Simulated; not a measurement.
## 1T-CaF2 on Pb(111): work function and capacitance

How does 1T-CaF2 on Pb(111) act as a gate dielectric or work-function layer?

Calculated with an electronic-structure code; plane-wave DFT, PBEsol, built-in PAW.

### 1. Set-up

The cell holds 4 atoms: 4 Pb. Its edges and angles: a = 3.580 Å, b = 3.580 Å, c = 26.420 Å, α = 90.0°, β = 90.0°, γ = 120.0°. Vacuum lies along c.

Structure file:

```cif
data_structure
_symmetry_space_group_name_H-M 'P 1'
_symmetry_Int_Tables_number 1
_cell_length_a 3.5800
_cell_length_b 3.5800
_cell_length_c 26.4204
_cell_angle_alpha 90.000
_cell_angle_beta 90.000
_cell_angle_gamma 120.000
_cell_volume 293.25
loop_
_atom_site_label
_atom_site_type_symbol
_atom_site_fract_x
_atom_site_fract_y
_atom_site_fract_z
_atom_site_occupancy
Pb1 Pb 0.00000 0.00000 0.34065 1
Pb2 Pb 0.66667 0.33333 0.44688 1
Pb3 Pb 0.33333 0.66667 0.55312 1
Pb4 Pb 0.00000 0.00000 0.65935 1
```

### 2. The bare metal

The metal alone, strained to the film's lattice, gives the work function from which the change is counted. The dipole correction removes the false field that a one-sided slab makes across the periodic vacuum, so each face gets a flat vacuum level of its own.

input.yaml reads:

```yaml
crystal:
  lattice:
    - [3.58, 0.0, 0.0]
    - [-1.79, 3.1003709455, 0.0]
    - [0.0, 0.0, 26.4203775728]
  atoms:
    - { symbol: Pb, position: [0.0, 0.0, 0.3406461537] }
    - { symbol: Pb, position: [0.66666667, 0.33333333, 0.4468820512] }
    - { symbol: Pb, position: [0.33333333, 0.66666667, 0.5531179488] }
    - { symbol: Pb, position: [0.0, 0.0, 0.6593538463] }
kpoints:
  mp_grid: { grid: [12, 12, 1] }
hamiltonian:
  xc: pbesol
scf:
  occupations: { method: fermi_dirac, width: 0.1 }
  convergence: { dr2_threshold: 1.0e-09 }
efield:
  axis: 3
  dipole_correction: true
  ramp_position: 0.97
  ramp_width: 0.06
relax:
  f_tol: 0.01
  max_steps: 90
  constraints: [{ sites: [0, 1] }]
output:
  write_potential: true
  write_density: true
  volumetric_format: npy
```

Started as:

```sh
dft run input.yaml --threads 4 --pin off --max-ram 12288MiB --backend cpu --events-out ev --progress --plain --runs-dir out
```

Numbers of over 12 decimals in the logs are rounded to 6 here.

Output:

```text
Engine: dft, aarch64-unknown-linux-gnu
Pseudopotentials: kind: paw
Pseudopotential: Pb, paw, valence charge 14, recommended cutoff 420 eV (normal), Pb.paw
Functional definition: PBEsol
  exchange = pbesol_x
  correlation = pbesol_c
Crystal: 4 atoms, lattice volume = 293.248 Å³
Basis set: ecut = 420 eV, 5603 PW (Γ), exchange–correlation on 48×48×360 points (8 copies of the dense FFT grid, shifted against one another)
Bands: 34, of which v1, the nominal top of the filled ones, is band 28 counted from 1 (27 counted from 0)
Symmetry: 6 space group operations
k-points: 19 of 144 (time reversal used)
Non-local potential: Pb, projectors of the file, l = 0: 2, l = 1: 2, l = 2: 2, l = 3: 2
PAW form: soft (Blöchl's): semilocal exchange-correlation on the pseudo side does not see the compensation charge
PAW frozen core: Pb, regenerated for the run's functional, and the local potential with it (the file was generated under x = pbe(κ = 0.804, μ = 0.219515), c = pbe(β = 0.066725))
PAW one-centre angular grid: Pb, 590 points (default); XC on 64 Gauss nodes
Initial density: superposition of atomic densities (neutral atoms: chi_scale 0, normalization atom), corrected by the library's trained network
Initial wavefunctions: pseudopotential atomic-orbital guess
Functional: x = pbesol(κ = 0.804, μ = 0.123457), c = pbesol(β = 0.046)
SCF iter   1: F=—  HF=-47019.240615 eV  |F-HF|=—  |Δ(HF+E_count)|=         —  Δρ=1.54e-3  dr2=2.19e-2  ethr=1.77e-3  p=0.000 e·Å  D=6.84e-14 V/Å  ΔV_dip=-0.00 eV  dr2_dipole=1.80e-8  V_vac-E_F(+/−)=3.90/3.90 eV  ⟨swp⟩=8.2  Hψ=2979  notcnv=0
efield: sawtooth ramp at fractional position 0.9700 (set: `efield.ramp_position`, or a place that a band, a saddle search or an elastic batch's reference lends), width 0.0600; the density the first Hamiltonian is built on has a dipole p = 0.000 e·Å; the dipole correction subtracts the counter field D = 6.84e-14 V/Å, which shifts the + side's vacuum level by -0.00 eV against the − side's; the planar-averaged density in the ramp window peaks in size at 1.3e-5 e/Å³
preconditioner: auto → LDOS  [metal: Δε(μ)=0.034 eV  Ē_g=15.668 eV  σ=0.100 eV  W_gap=0.08  n_scr=34 (ndim 8)  ℏωp=16.2 eV  f_vac=0.527  D(μ)=2.32/eV (n_scr^D=10)  β→1.0]
SCF iter   2: F=—  HF=-47019.240098 eV  |F-HF|=—  |Δ(HF+E_count)|=   5.16e-4  Δρ=7.57e-4  dr2=1.80e-3  ethr=3.91e-5  p=0.000 e·Å  D=3.13e-7 V/Å  ΔV_dip=-0.00 eV  dr2_dipole=3.87e-8  V_vac-E_F(+/−)=3.93/3.93 eV  ⟨swp⟩=2.3  Hψ=1369  notcnv=0  defer=4
SCF iter   3: F=—  HF=-47019.239731 eV  |F-HF|=—  |Δ(HF+E_count)|=   3.67e-4  Δρ=2.75e-4  dr2=5.00e-4  ethr=3.22e-6  p=0.000 e·Å  D=4.44e-6 V/Å  ΔV_dip=-0.00 eV  dr2_dipole=6.44e-10  V_vac-E_F(+/−)=3.94/3.94 eV  ⟨swp⟩=2.0  Hψ=1195  notcnv=0  defer=4
SCF iter   4: F=—  HF=-47019.239654 eV  |F-HF|=—  |Δ(HF+E_count)|=   7.75e-5  Δρ=7.90e-5  dr2=2.18e-5  ethr=8.93e-7  p=0.000 e·Å  D=2.75e-6 V/Å  ΔV_dip=-0.00 eV  dr2_dipole=4.27e-11  V_vac-E_F(+/−)=3.95/3.95 eV  ⟨swp⟩=2.9  Hψ=1236  notcnv=0  defer=4
SCF iter   5: F=—  HF=-47019.239643 eV  |F-HF|=—  |Δ(HF+E_count)|=   1.09e-5  Δρ=1.47e-5  dr2=1.08e-6  ethr=3.90e-8  p=0.000 e·Å  D=1.36e-6 V/Å  ΔV_dip=-0.00 eV  dr2_dipole=1.32e-11  V_vac-E_F(+/−)=3.95/3.95 eV  ⟨swp⟩=2.0  Hψ=1173  notcnv=0  defer=4
SCF iter   6: F=—  HF=-47019.239664 eV  |F-HF|=—  |Δ(HF+E_count)|=   2.08e-5  Δρ=2.66e-6  dr2=2.60e-8  ethr=1.93e-9  p=0.000 e·Å  D=1.29e-7 V/Å  ΔV_dip=-0.00 eV  dr2_dipole=3.52e-13  V_vac-E_F(+/−)=3.95/3.95 eV  ⟨swp⟩=2.9  Hψ=1218  notcnv=0  defer=3
SCF iter   7: F=—  HF=-47019.239664 eV  |F-HF|=—  |Δ(HF+E_count)|=   2.92e-8  Δρ=6.94e-7  dr2=3.13e-9  ethr=4.64e-11  p=0.000 e·Å  D=1.74e-8 V/Å  ΔV_dip=-0.00 eV  dr2_dipole=9.52e-15  V_vac-E_F(+/−)=3.95/3.95 eV  ⟨swp⟩=2.9  Hψ=1267  notcnv=0  defer=3
SCF iter   8: F=-47019.239664 eV  HF=-47019.239664 eV  |F-HF|=1.22e-9  |Δ(HF+E_count)|=   1.51e-9  Δρ=2.48e-7  dr2=2.10e-10  ethr=1.79e-12  p=-0.000 e·Å  D=-1.50e-8 V/Å  ΔV_dip=0.00 eV  dr2_dipole=5.31e-14  V_vac-E_F(+/−)=3.95/3.95 eV  ⟨swp⟩=8.7  Hψ=4094  notcnv=0
SCF 1 converged in 8 iterations: F = -47019.239664 eV  dr2 = 2.10e-10
  greatest PAW one-centre occupation: 0.979 electrons in one spin orbital (limit 2), on the Pb atom at site 3 (counted from 0), in its partial waves of l = 2
relax step   1: F+E_penalty+E_count = -47019.23966382 eV  Δ(F+E_penalty+E_count) = +0.000e0 eV  max|allowed force component| = 2.255e-1 eV/Å  Δτ_max = 0.0000 Å  (8 SCF iters, accepted)
Initial density: handed on by an earlier stage of this run
Initial wavefunctions: those handed on with the density
iter 1 solved again at ethr=7.79e-6 eV; its pass at ethr=3.10e-3 eV (dr2=4.37e-3 eV) is discarded
SCF iter   1: F=—  HF=-47019.256636 eV  |F-HF|=—  |Δ(HF+E_count)|=         —  Δρ=8.24e-4  dr2=7.93e-3  ethr=7.79e-6  p=0.000 e·Å  D=4.10e-9 V/Å  ΔV_dip=-0.00 eV  dr2_dipole=1.15e-3  V_vac-E_F(+/−)=3.96/3.96 eV  ⟨swp⟩=2.1  Hψ=2465  notcnv=0  defer=4
efield: sawtooth ramp at fractional position 0.9700 (set: `efield.ramp_position`, or a place that a band, a saddle search or an elastic batch's reference lends), width 0.0600; the density the first Hamiltonian is built on has a dipole p = 0.000 e·Å; the dipole correction subtracts the counter field D = 4.10e-9 V/Å, which shifts the + side's vacuum level by -0.00 eV against the − side's; the planar-averaged density in the ramp window peaks in size at 4.2e-7 e/Å³
eigensolver tolerance schedule calibrated: the retry pair's looser diagonalisation under-reported the residual by θ = 0.45 (0.17/decade); ethr = c·dr2/N_el runs at the constant in force after the calibration composes with the one it found (an armed cap, an earlier calibration), c = 3.3e-2
preconditioner: auto → LDOS  [metal: Δε(μ)=0.104 eV  Ē_g=15.730 eV  σ=0.100 eV  W_gap=0.25  n_scr=34 (ndim 8)  ℏωp=16.2 eV  f_vac=0.532  D(μ)=2.21/eV (n_scr^D=8)  β→1.0]
SCF iter   2: F=—  HF=-47019.256047 eV  |F-HF|=—  |Δ(HF+E_count)|=   5.89e-4  Δρ=2.37e-4  dr2=5.98e-4  ethr=4.73e-6  p=-0.002 e·Å  D=-9.76e-4 V/Å  ΔV_dip=0.03 eV  dr2_dipole=1.79e-4  V_vac-E_F(+/−)=3.99/3.96 eV  ⟨swp⟩=2.9  Hψ=1178  notcnv=0  defer=4
SCF iter   3: F=—  HF=-47019.256047 eV  |F-HF|=—  |Δ(HF+E_count)|=   5.96e-7  Δρ=1.61e-4  dr2=1.59e-4  ethr=3.57e-7  p=-0.001 e·Å  D=-7.67e-4 V/Å  ΔV_dip=0.02 eV  dr2_dipole=1.76e-5  V_vac-E_F(+/−)=3.99/3.97 eV  ⟨swp⟩=2.1  Hψ=1197  notcnv=0  defer=4
SCF iter   4: F=—  HF=-47019.256019 eV  |F-HF|=—  |Δ(HF+E_count)|=   2.87e-5  Δρ=2.85e-5  dr2=5.11e-6  ethr=9.46e-8  p=-0.001 e·Å  D=-8.44e-4 V/Å  ΔV_dip=0.02 eV  dr2_dipole=1.27e-6  V_vac-E_F(+/−)=3.99/3.97 eV  ⟨swp⟩=2.1  Hψ=1173  notcnv=0  defer=4
SCF iter   5: F=—  HF=-47019.256036 eV  |F-HF|=—  |Δ(HF+E_count)|=   1.73e-5  Δρ=1.39e-5  dr2=1.05e-6  ethr=3.05e-9  p=-0.001 e·Å  D=-9.07e-4 V/Å  ΔV_dip=0.02 eV  dr2_dipole=1.88e-9  V_vac-E_F(+/−)=3.99/3.97 eV  ⟨swp⟩=2.0  Hψ=1194  notcnv=0  defer=4
SCF iter   6: F=—  HF=-47019.256036 eV  |F-HF|=—  |Δ(HF+E_count)|=   1.31e-7  Δρ=2.75e-6  dr2=2.80e-8  ethr=6.27e-10  p=-0.001 e·Å  D=-9.11e-4 V/Å  ΔV_dip=0.02 eV  dr2_dipole=5.77e-10  V_vac-E_F(+/−)=3.99/3.97 eV  ⟨swp⟩=2.1  Hψ=1177  notcnv=0  defer=4
SCF iter   7: F=—  HF=-47019.256036 eV  |F-HF|=—  |Δ(HF+E_count)|=   9.88e-9  Δρ=6.83e-7  dr2=2.42e-9  ethr=1.67e-11  p=-0.001 e·Å  D=-9.13e-4 V/Å  ΔV_dip=0.02 eV  dr2_dipole=3.63e-10  V_vac-E_F(+/−)=3.99/3.97 eV  ⟨swp⟩=2.9  Hψ=1245  notcnv=0  defer=4
SCF iter   8: F=-47019.256036 eV  HF=-47019.256036 eV  |F-HF|=7.64e-10  |Δ(HF+E_count)|=   3.35e-9  Δρ=1.96e-7  dr2=1.24e-10  ethr=1.00e-12  p=-0.001 e·Å  D=-9.13e-4 V/Å  ΔV_dip=0.02 eV  dr2_dipole=3.25e-12  V_vac-E_F(+/−)=3.99/3.97 eV  ⟨swp⟩=8.4  Hψ=4112  notcnv=0
SCF 2 converged in 8 iterations: F = -47019.256036 eV  dr2 = 1.24e-10
  greatest PAW one-centre occupation: 0.979 electrons in one spin orbital (limit 2), on the Pb atom at site 0 (counted from 0), in its partial waves of l = 2
relax step   2: F+E_penalty+E_count = -47019.25603584 eV  Δ(F+E_penalty+E_count) = -1.637e-2 eV  max|allowed force component| = 4.724e-2 eV/Å  Δτ_max = 0.1227 Å  (8 SCF iters, accepted)
SCF iter   1: F=—  HF=-47019.256553 eV  |F-HF|=—  |Δ(HF+E_count)|=         —  Δρ=1.60e-4  dr2=5.80e-4  ethr=3.90e-6  p=-0.001 e·Å  D=-9.13e-4 V/Å  ΔV_dip=0.02 eV  dr2_dipole=1.82e-4  V_vac-E_F(+/−)=3.99/3.97 eV  ⟨swp⟩=3.7  Hψ=1783  notcnv=0  defer=6
efield: sawtooth ramp at fractional position 0.9700 (set: `efield.ramp_position`, or a place that a band, a saddle search or an elastic batch's reference lends), width 0.0600; the density the first Hamiltonian is built on has a dipole p = -0.001 e·Å; the dipole correction subtracts the counter field D = -9.13e-4 V/Å, which shifts the + side's vacuum level by +0.02 eV against the − side's; the planar-averaged density in the ramp window peaks in size at 3.7e-7 e/Å³
preconditioner: auto → LDOS  [metal: Δε(μ)=0.102 eV  Ē_g=15.731 eV  σ=0.100 eV  W_gap=0.25  n_scr=34 (ndim 8)  ℏωp=16.2 eV  f_vac=0.533  D(μ)=2.19/eV (n_scr^D=8)  β→1.0]
SCF iter   2: F=—  HF=-47019.256517 eV  |F-HF|=—  |Δ(HF+E_count)|=   3.60e-5  Δρ=3.72e-5  dr2=1.92e-5  ethr=1.04e-6  p=-0.002 e·Å  D=-1.27e-3 V/Å  ΔV_dip=0.03 eV  dr2_dipole=2.56e-6  V_vac-E_F(+/−)=4.01/3.97 eV  ⟨swp⟩=1.0  Hψ=798  notcnv=0  defer=6
SCF iter   3: F=—  HF=-47019.256516 eV  |F-HF|=—  |Δ(HF+E_count)|=   1.83e-6  Δρ=1.70e-5  dr2=2.79e-6  ethr=3.42e-8  p=-0.002 e·Å  D=-1.15e-3 V/Å  ΔV_dip=0.03 eV  dr2_dipole=1.69e-7  V_vac-E_F(+/−)=4.00/3.97 eV  ⟨swp⟩=2.3  Hψ=968  notcnv=0  defer=6
SCF iter   4: F=—  HF=-47019.256535 eV  |F-HF|=—  |Δ(HF+E_count)|=   1.99e-5  Δρ=7.62e-6  dr2=4.33e-7  ethr=4.99e-9  p=-0.002 e·Å  D=-1.17e-3 V/Å  ΔV_dip=0.03 eV  dr2_dipole=1.93e-8  V_vac-E_F(+/−)=4.00/3.97 eV  ⟨swp⟩=2.0  Hψ=1180  notcnv=0  defer=6
SCF iter   5: F=—  HF=-47019.256535 eV  |F-HF|=—  |Δ(HF+E_count)|=   3.04e-8  Δρ=1.33e-6  dr2=1.03e-8  ethr=7.73e-10  p=-0.002 e·Å  D=-1.17e-3 V/Å  ΔV_dip=0.03 eV  dr2_dipole=3.10e-9  V_vac-E_F(+/−)=4.00/3.97 eV  ⟨swp⟩=2.1  Hψ=1134  notcnv=0  defer=6
SCF iter   6: F=-47019.256535 eV  HF=-47019.256535 eV  |F-HF|=4.22e-10  |Δ(HF+E_count)|=   6.44e-9  Δρ=3.95e-7  dr2=7.36e-10  ethr=1.79e-12  p=-0.002 e·Å  D=-1.17e-3 V/Å  ΔV_dip=0.03 eV  dr2_dipole=5.26e-11  V_vac-E_F(+/−)=4.00/3.97 eV  ⟨swp⟩=9.0  Hψ=4292  notcnv=0
SCF 3 converged in 6 iterations: F = -47019.256535 eV  dr2 = 7.36e-10
relax step   3: F+E_penalty+E_count = -47019.25653547 eV  Δ(F+E_penalty+E_count) = -4.996e-4 eV  max|allowed force component| = 6.646e-3 eV/Å  Δτ_max = 0.0187 Å  (6 SCF iters, accepted)
NSCF: frozen V_eff on 19 k-points
the band table was solved once a step of the walk had ended and its energy, with any forces and stress, was formed, with the checks that follow a solve (3116 applications of the Hamiltonian). They found nothing against the state; the energy, forces and stress were not computed again (output.eigenvalues in the input reference)
SCF converged after 6 iterations
Free energy (F): -47019.256535 eV
Harris-Foulkes:  -47019.256535 eV  (|F-HF|=4.22e-10)
Internal energy: -47019.185256 eV  (E = F + TS)
E sigma→0 (E₀):  -47019.220896 eV
Entropy (-TS):   -0.071279 eV (-17.820 meV/atom)
Fermi energy:    2.111633 eV
Dipole field:    D = -0.001165 V/Å  (p = -0.001888 e·Å, saw-weighted, corrected)
Work function:   Φ+ = 4.0030 eV   Φ− = 3.9722 eV
Levels:          The Fermi level and band energies are counted from a zero that moves with the ramp; work functions are not
--- Per-component energies (eV) ---
  E_band       = -634.013944
  E_kinetic    = 1153.511262
  E_local      = -43413.181367  (includes V_loc(G=0)·N_el)
  E_nonlocal   = 1406.373724
  E_hartree    = 21044.367343
  E_xc         = -874.361382
  E_vxc        = -528.694070  (∫ρ·V_xc dr)
  E_paw        = -41022.075365  (= ΣΔE_a)
  E_vpaw       = -1340.753905  (= ΣTr[D̂ρ^β])
  E_aug_tail   = 0.000188  (compensation charges beyond the density's cutoff)
  E_efield     = 0.000001  (sawtooth field / dipole correction)
  E_vefield    = -0.002235  (∫n·V_field dr)
  E_ewald      = 14685.931874
  E_core_change = 0.248466  (= ΣΔE_core)
  E_smearing   = -0.071279  (= −TS)
  E_closure    = -0.000000  (closes the sum)
  Σ components = -47019.256535   (vs F -47019.256535, Δ=0.00e0)
--- Forces (eV/Å), atoms counted from 1 ---
  atom   1  Pb     0.00000000     0.00000000     0.20455953
  atom   2  Pb    -0.00000000    -0.00000000    -0.20572042
  atom   3  Pb     0.00000000     0.00000000    -0.00548874
  atom   4  Pb    -0.00000000    -0.00000000     0.00664566
  max |Σ_I F_I| component: 3.98e-6 eV/Å
--- Band table (eV; the first three rows and the last of 19) ---
  k-point 0: bands = [... 24 lower, -1.0306, 0.9887, 3.5589, 5.4649, 5.9399, 6.8608, 6.9216, 7.2841, ... 2 higher]
  k-point 1: bands = [... 24 lower, -0.9069, 1.0829, 3.5992, 5.5175, 5.9859, 6.1133, 6.5700, 6.8366, ... 2 higher]
  k-point 2: bands = [... 24 lower, -0.5463, 1.3286, 3.3861, 4.2550, 4.6322, 5.4798, 5.9077, 6.0152, ... 2 higher]
  k-point 18: bands = [... 24 lower, -0.2395, -0.1798, -0.0331, 0.7693, 0.7730, 1.2979, 2.0245, 2.0727, ... 2 higher]
--- Relaxed structure (3 steps of the walk, 3 accepted, 0 SCFs on fresh bases) ---
  F+E_penalty+E_count = -47019.25653547 eV   max|allowed force component| = 6.646e-3 eV/Å
  atoms:
    - { symbol: Pb, position: [0.0, 0.0, 0.3406461537] }
    - { symbol: Pb, position: [0.666667, 0.333333, 0.4468820512] }
    - { symbol: Pb, position: [0.333333, 0.666667, 0.553276] }
    - { symbol: Pb, position: [-2.9218248115257526e-18, 0, 0.654005] }
```

Elapsed: 11 s, on 4 threads of Arm Neoverse V1, shared host; peak memory 0.63 GiB; 44 s of CPU time.

Relaxation path:

| step | energy less that of the first step (eV) | largest force component (eV/Å) |
| --- | --- | --- |
| 1 | 0.0000 | 0.2255 |
| 2 | -0.0164 | 0.0472 |
| 3 | -0.0169 | 0.0066 |

Forces are held to the 6 operations that the run works with; a distortion that breaks them can't arise in this run.

The atoms that moved most (Å):

| atom | dx | dy | dz | length |
| --- | --- | --- | --- | --- |
| Pb4 | 0.000 | 0.000 | -0.141 | 0.141 |

Numbers from this step:

```yaml
energy_at_zero_smearing: -47019.2209 eV
work_function_upper_face: 4.003 eV
work_function_lower_face: 3.972 eV
dipole_along_the_normal: -0.001888 e·Å
step_between_the_vacuum_levels: 0.03079 eV
```

Running mean over 2.807 and then 4.538 Å of the planar mean; the ramp of the sawtooth is left out. The electron's electrostatic potential energy less the Fermi level by z:

| z (Å) | electron's electrostatic potential energy less the Fermi level (eV) |
| --- | --- |
| 3.5 | 3.97 |
| 4.0 | 3.95 |
| 4.5 | 3.89 |
| 5.0 | 3.69 |
| 5.5 | 3.23 |
| 6.0 | 2.49 |
| 6.5 | 1.56 |
| 7.0 | 0.577 |
| 7.5 | -0.414 |
| 8.0 | -1.40 |
| 8.5 | -2.38 |
| 9.0 | -3.33 |
| 9.5 | -4.14 |
| 10.0 | -4.70 |
| 10.5 | -4.97 |
| 11.0 | -5.05 |
| 11.5 | -5.07 |
| 12.0 | -5.07 |
| 12.5 | -5.08 |
| 13.0 | -5.11 |
| 13.5 | -5.18 |
| 14.0 | -5.26 |
| 14.5 | -5.32 |
| 15.0 | -5.33 |
| 15.5 | -5.30 |
| 16.0 | -5.16 |
| 16.5 | -4.75 |
| 17.0 | -4.07 |
| 17.5 | -3.15 |
| 18.0 | -2.11 |
| 18.5 | -1.04 |
| 19.0 | 0.0227 |
| 19.5 | 1.04 |
| 20.0 | 2.01 |
| 20.5 | 2.88 |
| 21.0 | 3.50 |
| 21.5 | 3.84 |
| 22.0 | 3.96 |
| 22.5 | 3.99 |
| 23.0 | 4.00 |

The relaxation took 3 steps and lowered the energy by 0.017 eV; the largest force on the free atoms ends at 0.0066 eV/Å.

The work function of the upper face is 4.00 eV.

(Continued in part 2 of 4.)

[Logs are printed without paths, hosts, clocks, repeated set-up lines and the standing remarks that a program may print on its own settings, such as how far it seeks lower states.]

[Hosts, paths, dates, database ids (printed as entryN), source tags and the programs' standing remarks are cut or masked in the printed files.]

[Maps of the electrostatic potential energy from the program leave out the sawtooth potential of an applied field or a dipole correction, so their vacuum need not be flat; planar profiles and work functions include it.]
